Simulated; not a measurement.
# Pd(100) / 3 × (3 Rh(100), 3 Pd(100)) / Pd(100): do interface resistances add?, part 2 of 2

Wanted: transmission through repeats of Pd(100) / 3 × (3 Rh(100), 3 Pd(100)) / Pd(100).

unnamed code; plane-wave DFT, PBE, PAW files; ballistic transport by layer matching (Landauer), zero bias; PAW set soft_1.

So far, transmission per spin nearest the Fermi level: step 2 (with 3 films) 0.681.

## Step 3: With 4 films, bilayers 4

The stack now holds 4 films; the k-mesh follows the cell, and the energies span -0.27 to 0.27 eV.

System of this step: Pd(100) / 4 × (3 Rh(100), 3 Pd(100)) / Pd(100). The cell holds 30 atoms: 18 Pd and 12 Rh. Its edges and angles: a = 2.751 Å, b = 2.751 Å, c = 56.821 Å, α = 90.0°, β = 90.0°, γ = 90.0°. It derives from Pd and Rh. Regions: lead, 9 atoms (9 Pd); films, 21 atoms (12 Rh and 9 Pd). The structure is stacked along c, and the current runs across the ab planes.

input.yaml reads:

```yaml
crystal:
  lattice:
    - [2.7505039575, 0.0, 0.0]
    - [0.0, 2.7505039575, 0.0]
    - [0.0, 0.0, 56.8209258762]
  atoms:
    - { symbol: Pd, position: [0.0, 0.0, 0.0171142935] }
    - { symbol: Pd, position: [0.5, 0.5, 0.0513428804] }
    - { symbol: Pd, position: [0.0, 0.0, 0.0855714673] }
    - { symbol: Pd, position: [0.5, 0.5, 0.1198000542] }
    - { symbol: Rh, position: [0.0, 0.0, 0.1529095741] }
    - { symbol: Rh, position: [0.5, 0.5, 0.1849000271] }
    - { symbol: Rh, position: [0.0, 0.0, 0.2168904801] }
    - { symbol: Pd, position: [0.5, 0.5, 0.25] }
    - { symbol: Pd, position: [0.0, 0.0, 0.2842285869] }
    - { symbol: Pd, position: [0.5, 0.5, 0.3184571738] }
    - { symbol: Rh, position: [0.0, 0.0, 0.3515666938] }
    - { symbol: Rh, position: [0.5, 0.5, 0.3835571467] }
    - { symbol: Rh, position: [0.0, 0.0, 0.4155475997] }
    - { symbol: Pd, position: [0.5, 0.5, 0.4486571196] }
    - { symbol: Pd, position: [0.0, 0.0, 0.4828857065] }
    - { symbol: Pd, position: [0.5, 0.5, 0.5171142935] }
    - { symbol: Rh, position: [0.0, 0.0, 0.5502238134] }
    - { symbol: Rh, position: [0.5, 0.5, 0.5822142664] }
    - { symbol: Rh, position: [0.0, 0.0, 0.6142047193] }
    - { symbol: Pd, position: [0.5, 0.5, 0.6473142393] }
    - { symbol: Pd, position: [0.0, 0.0, 0.6815428262] }
    - { symbol: Pd, position: [0.5, 0.5, 0.7157714131] }
    - { symbol: Rh, position: [0.0, 0.0, 0.748880933] }
    - { symbol: Rh, position: [0.5, 0.5, 0.780871386] }
    - { symbol: Rh, position: [0.0, 0.0, 0.8128618389] }
    - { symbol: Pd, position: [0.5, 0.5, 0.8459713589] }
    - { symbol: Pd, position: [0.0, 0.0, 0.8801999458] }
    - { symbol: Pd, position: [0.5, 0.5, 0.9144285327] }
    - { symbol: Pd, position: [0.0, 0.0, 0.9486571196] }
    - { symbol: Pd, position: [0.5, 0.5, 0.9828857065] }
kpoints:
  mp_grid: { grid: [14, 14, 1] }
hamiltonian:
  xc: pbe
  pseudopotentials: { kind: paw, paw: { folder: soft_1 } }
scf:
  occupations: { method: fermi_dirac, width: 0.1 }
output:
  transmission:
    leads: [[0, 1]]
    kmesh: [26, 26]
    e_range: [-0.27, 0.27]
    de: 0.036
  write_potential: true
  write_density: true
  volumetric_format: npy
```

Run with:

```console
$ dft run input.yaml --threads 4 --pin off --max-ram 8192MiB --backend cpu --events-out ev --progress --plain --runs-dir out
```

Numbers of over 12 decimals in the logs are rounded to 6 here.

The program printed:

```text
[...]
Crystal: 30 atoms, lattice volume = 429.866 Å³
Basis set: ecut = 420 eV, 8529 PW (Γ)
Bands: 317, of which v1, the nominal top of the filled ones, is band 264 counted from 1 (263 counted from 0)
Symmetry: 16 space group operations
[...]
k-points: 36 of 196
[...]
--- Transmission ---
  basis      : 69 plane waves across, 98 finite elements along
  points     : 105, standing for a mesh of 26 x 26
[...]
filled         : 31.7 meV over the level at which it is neutral
    channels       : 1.362426e0 a spin
[...]
slowest decay  : 0.0163 /Å at (0.4231, 0.0000)
  junction   : crystal 0 to crystal 0, -0.70 to 54.18 Å
    transmission   : 6.366153e-1 a spin
[...]
resistance     : 7.4096e-4 Ω µm² beyond half of each lead's own
[key lines of the parts left out:]
SCF converged after 13 iterations
Free energy (F): -202347.369124 eV
Fermi energy:    20.785361 eV
```

Run time: 3.2 min. Hardware: 4 threads of Intel Xeon Platinum 8559C (Emerald Rapids), shared host; peak memory 4.6 GiB.

This step gave:

| Item | Value |
| --- | --- |
| free energy | -202347.3691 eV |
| energy at zero smearing | -202346.5571 eV |
| Fermi energy | 20.79 eV |
| estimated errors of the lead's conductance | 0, 4.4, 13.1 % (band edges, k-mesh, distance from neutral) |
| lead conductance per cell | 1.532 G₀ |
| conductance of the junction | 7.26e14 S/m² |
| junction conductance per cell | 0.7084 G₀ |
| estimated errors of the junction's conductance | 0.6, 1.7, 7.6, 9.9, 9.8 % (energy step, band edges, k-mesh, leads' steps, distance from neutral) |
| area resistance that the stack adds (contact term taken off, spin by spin) | 0.7410 fΩ m² |

Per spin. The transmission, zone mean by energy, zero at the Fermi level:

| energy (eV) | transmission, zone mean |
| --- | --- |
| -0.270 | 1.06 |
| -0.234 | 1.05 |
| -0.198 | 0.967 |
| -0.162 | 0.942 |
| -0.126 | 0.919 |
| -0.090 | 0.951 |
| -0.054 | 0.848 |
| -0.018 | 0.743 |
| 0.018 | 0.637 |
| 0.054 | 0.658 |
| 0.090 | 0.617 |
| 0.126 | 0.562 |
| 0.162 | 0.499 |
| 0.198 | 0.485 |
| 0.234 | 0.455 |
| 0.270 | 0.430 |

The conductance of the junction is 7.3e14 S/m², 3.5 % under the 7.5e14 S/m² of the last finished run, within the error estimates, leads' steps apart, of 9.7 and 9.8 %.

## Step 4: With 5 films, bilayers 5

The stack now holds 5 films; the k-mesh follows the cell, and the energies span -0.27 to 0.27 eV.

System of this step: Pd(100) / 5 × (3 Rh(100), 3 Pd(100)) / Pd(100). The cell holds 36 atoms: 21 Pd and 15 Rh. Its edges and angles: a = 2.751 Å, b = 2.751 Å, c = 68.109 Å, α = 90.0°, β = 90.0°, γ = 90.0°. It derives from Pd and Rh. Regions: lead, 9 atoms (9 Pd); films, 27 atoms (15 Rh and 12 Pd). The structure is stacked along c, and the current runs across the ab planes.

input.yaml reads:

```yaml
crystal:
  lattice:
    - [2.7505039575, 0.0, 0.0]
    - [0.0, 2.7505039575, 0.0]
    - [0.0, 0.0, 68.1088073453]
  atoms:
    - { symbol: Pd, position: [0.0, 0.0, 0.0142778891] }
    - { symbol: Pd, position: [0.5, 0.5, 0.0428336674] }
    - { symbol: Pd, position: [0.0, 0.0, 0.0713894456] }
    - { symbol: Pd, position: [0.5, 0.5, 0.0999452239] }
    - { symbol: Rh, position: [0.0, 0.0, 0.1275674016] }
    - { symbol: Rh, position: [0.5, 0.5, 0.1542559787] }
    - { symbol: Rh, position: [0.0, 0.0, 0.1809445558] }
    - { symbol: Pd, position: [0.5, 0.5, 0.2085667335] }
    - { symbol: Pd, position: [0.0, 0.0, 0.2371225117] }
    - { symbol: Pd, position: [0.5, 0.5, 0.26567829] }
    - { symbol: Rh, position: [0.0, 0.0, 0.2933004677] }
    - { symbol: Rh, position: [0.5, 0.5, 0.3199890448] }
    - { symbol: Rh, position: [0.0, 0.0, 0.3466776219] }
    - { symbol: Pd, position: [0.5, 0.5, 0.3742997996] }
    - { symbol: Pd, position: [0.0, 0.0, 0.4028555778] }
    - { symbol: Pd, position: [0.5, 0.5, 0.4314113561] }
    - { symbol: Rh, position: [0.0, 0.0, 0.4590335338] }
    - { symbol: Rh, position: [0.5, 0.5, 0.4857221109] }
    - { symbol: Rh, position: [0.0, 0.0, 0.512410688] }
    - { symbol: Pd, position: [0.5, 0.5, 0.5400328657] }
    - { symbol: Pd, position: [0.0, 0.0, 0.5685886439] }
    - { symbol: Pd, position: [0.5, 0.5, 0.5971444222] }
    - { symbol: Rh, position: [0.0, 0.0, 0.6247665999] }
    - { symbol: Rh, position: [0.5, 0.5, 0.651455177] }
    - { symbol: Rh, position: [0.0, 0.0, 0.6781437541] }
    - { symbol: Pd, position: [0.5, 0.5, 0.7057659317] }
    - { symbol: Pd, position: [0.0, 0.0, 0.73432171] }
    - { symbol: Pd, position: [0.5, 0.5, 0.7628774883] }
    - { symbol: Rh, position: [0.0, 0.0, 0.7904996659] }
    - { symbol: Rh, position: [0.5, 0.5, 0.8171882431] }
    - { symbol: Rh, position: [0.0, 0.0, 0.8438768202] }
    - { symbol: Pd, position: [0.5, 0.5, 0.8714989978] }
    - { symbol: Pd, position: [0.0, 0.0, 0.9000547761] }
    - { symbol: Pd, position: [0.5, 0.5, 0.9286105544] }
    - { symbol: Pd, position: [0.0, 0.0, 0.9571663326] }
    - { symbol: Pd, position: [0.5, 0.5, 0.9857221109] }
kpoints:
  mp_grid: { grid: [14, 14, 1] }
hamiltonian:
  xc: pbe
  pseudopotentials: { kind: paw, paw: { folder: soft_1 } }
scf:
  occupations: { method: fermi_dirac, width: 0.1 }
output:
  transmission:
    leads: [[0, 1]]
    kmesh: [26, 26]
    e_range: [-0.27, 0.27]
    de: 0.036
  write_potential: true
  write_density: true
  volumetric_format: npy
```

The program printed:

```text
[...]
Crystal: 36 atoms, lattice volume = 515.262 Å³
Basis set: ecut = 420 eV, 10287 PW (Γ)
Bands: 380, of which v1, the nominal top of the filled ones, is band 317 counted from 1 (316 counted from 0)
Symmetry: 16 space group operations
[...]
k-points: 36 of 196
[...]
--- Transmission ---
  basis      : 69 plane waves across, 118 finite elements along
  points     : 105, standing for a mesh of 26 x 26
[...]
filled         : 32.0 meV over the level at which it is neutral
    channels       : 1.362426e0 a spin
[...]
slowest decay  : 0.0161 /Å at (0.4231, 0.0000)
  junction   : crystal 0 to crystal 0, -0.70 to 65.47 Å
    transmission   : 6.269858e-1 a spin
[...]
resistance     : 7.6474e-4 Ω µm² beyond half of each lead's own
[key lines of the parts left out:]
SCF converged after 13 iterations
Free energy (F): -242474.820804 eV
Fermi energy:    20.831721 eV
```

It took 4.5 min on 4 threads; peak memory 6.5 GiB.

Numbers from this step:

| Property | Result |
| --- | --- |
| free energy | -242474.8208 eV |
| energy at zero smearing | -242473.8549 eV |
| Fermi energy | 20.83 eV |
| estimated errors of the lead's conductance | 0, 4.4, 13.2 % (band edges, k-mesh, distance from neutral) |
| lead conductance per cell | 1.530 G₀ |
| conductance of the junction | 7.13e14 S/m² |
| junction conductance per cell | 0.6960 G₀ |
| estimated errors of the junction's conductance | 0.3, 3.6, 7.9, 9.4, 9.3 % (energy step, band edges, k-mesh, leads' steps, distance from neutral) |
| area resistance that the stack adds (contact term taken off, spin by spin) | 0.7647 fΩ m² |

Per spin. The transmission, zone mean by energy, zero at the Fermi level:

| energy (eV) | transmission, zone mean |
| --- | --- |
| -0.270 | 1.05 |
| -0.234 | 1.01 |
| -0.198 | 0.941 |
| -0.162 | 0.904 |
| -0.126 | 0.941 |
| -0.090 | 0.913 |
| -0.054 | 0.817 |
| -0.018 | 0.708 |
| 0.018 | 0.627 |
| 0.054 | 0.643 |
| 0.090 | 0.621 |
| 0.126 | 0.567 |
| 0.162 | 0.497 |
| 0.198 | 0.474 |
| 0.234 | 0.443 |
| 0.270 | 0.421 |

The conductance of the junction is 7.1e14 S/m², 1.8 % under the 7.3e14 S/m² of the last finished run, within the error estimates, leads' steps apart, of 9.8 and 9.3 %.

## Step 5: All levels side by side

Times are for 4 threads of Intel Xeon Platinum 8559C (Emerald Rapids), shared host. The runs compared:

| no. | bilayers | area resistance that the stack adds (contact term taken off, spin by spin) (fΩ m²) | conductance of the junction (S/m²) | time | memory (GiB) |
| --- | --- | --- | --- | --- | --- |
| 1 | 3 | 0.6922 | 7.51e14 | 3.7 min | 3.2 |
| 2 | 4 | 0.7410 | 7.26e14 | 3.2 min | 4.6 |
| 3 | 5 | 0.7647 | 7.13e14 | 4.5 min | 6.5 |

## Step 6: With 4 films

A repeat with a deliberate mistake in the input, to see how the program answers it.

This step: plane-wave DFT, PBE, PAW files; ballistic transport by layer matching (Landauer), zero bias; changed: scf.occupations = null, scf.max_iter = 100.

System of this step: Pd(100) / 4 × (3 Rh(100), 3 Pd(100)) / Pd(100). The cell holds 30 atoms: 18 Pd and 12 Rh. Cell: a = 2.751 Å, b = 2.751 Å, c = 56.821 Å, α = 90.0°, β = 90.0°, γ = 90.0°. It derives from Pd and Rh. Regions: lead, 9 atoms (9 Pd); films, 21 atoms (12 Rh and 9 Pd). The structure is stacked along c, and the current runs across the ab planes.

input.yaml reads:

```yaml
crystal:
  lattice:
    - [2.7505039575, 0.0, 0.0]
    - [0.0, 2.7505039575, 0.0]
    - [0.0, 0.0, 56.8209258762]
  atoms:
    - { symbol: Pd, position: [0.0, 0.0, 0.0171142935] }
    - { symbol: Pd, position: [0.5, 0.5, 0.0513428804] }
    - { symbol: Pd, position: [0.0, 0.0, 0.0855714673] }
    - { symbol: Pd, position: [0.5, 0.5, 0.1198000542] }
    - { symbol: Rh, position: [0.0, 0.0, 0.1529095741] }
    - { symbol: Rh, position: [0.5, 0.5, 0.1849000271] }
    - { symbol: Rh, position: [0.0, 0.0, 0.2168904801] }
    - { symbol: Pd, position: [0.5, 0.5, 0.25] }
    - { symbol: Pd, position: [0.0, 0.0, 0.2842285869] }
    - { symbol: Pd, position: [0.5, 0.5, 0.3184571738] }
    - { symbol: Rh, position: [0.0, 0.0, 0.3515666938] }
    - { symbol: Rh, position: [0.5, 0.5, 0.3835571467] }
    - { symbol: Rh, position: [0.0, 0.0, 0.4155475997] }
    - { symbol: Pd, position: [0.5, 0.5, 0.4486571196] }
    - { symbol: Pd, position: [0.0, 0.0, 0.4828857065] }
    - { symbol: Pd, position: [0.5, 0.5, 0.5171142935] }
    - { symbol: Rh, position: [0.0, 0.0, 0.5502238134] }
    - { symbol: Rh, position: [0.5, 0.5, 0.5822142664] }
    - { symbol: Rh, position: [0.0, 0.0, 0.6142047193] }
    - { symbol: Pd, position: [0.5, 0.5, 0.6473142393] }
    - { symbol: Pd, position: [0.0, 0.0, 0.6815428262] }
    - { symbol: Pd, position: [0.5, 0.5, 0.7157714131] }
    - { symbol: Rh, position: [0.0, 0.0, 0.748880933] }
    - { symbol: Rh, position: [0.5, 0.5, 0.780871386] }
    - { symbol: Rh, position: [0.0, 0.0, 0.8128618389] }
    - { symbol: Pd, position: [0.5, 0.5, 0.8459713589] }
    - { symbol: Pd, position: [0.0, 0.0, 0.8801999458] }
    - { symbol: Pd, position: [0.5, 0.5, 0.9144285327] }
    - { symbol: Pd, position: [0.0, 0.0, 0.9486571196] }
    - { symbol: Pd, position: [0.5, 0.5, 0.9828857065] }
kpoints:
  mp_grid: { grid: [14, 14, 1] }
hamiltonian:
  xc: pbe
  pseudopotentials: { kind: paw, paw: { folder: soft_1 } }
scf:
  max_iter: 100
output:
  transmission:
    leads: [[0, 1]]
    kmesh: [26, 26]
    e_range: [-0.27, 0.27]
    de: 0.036
  write_potential: true
  write_density: true
  volumetric_format: npy
```

The program printed:

```text
Error: YAML parse error: `scf.occupations.method` is required: fixed only where the cell keeps a band gap throughout the run, explicit beside scf.occupations.values (under evaluate: without them), else a smearing such as fermi_dirac (scf.occupations.width is optional; its entry in the input reference gives the default)
```

The job ended after 0.02 s (4 threads; peak memory 0.03 GiB).

The input was rejected at the start.

The program's message: “Error: YAML parse error: `scf.occupations.method` is required: fixed only where the cell keeps a band gap throughout the run, explicit beside scf.occupations.values (under evaluate: without them), els …”

The change that led to it: scf.occupations = null.

## Step 7: What came out

- area resistance, 3 films: 0.692 fΩ m²
- area resistance, 4 films: 0.741 fΩ m²
- area resistance, 5 films: 0.765 fΩ m²

**Reading.** The stack adds 0.69 fΩ m² with 3 films and 0.76 fΩ m² with 5. From 4 films on no step exceeds the two runs' error estimates together, so further interfaces add little that these runs resolve. Atoms sit on ideal sites and aren't relaxed. The program's error estimate for the conductance, leads' steps apart, is near 9.8 %. Rh(100) is stretched by 2.3 % in plane to fit Pd(100), at its own atomic volume.

[Logs are printed without paths, hosts, clocks, repeated set-up lines and the standing remarks that a program may print on its own settings, such as how far it seeks lower states.]

[Hosts, paths, dates, database ids (printed as entryN), source tags and the programs' standing remarks are cut or masked in the printed files.]
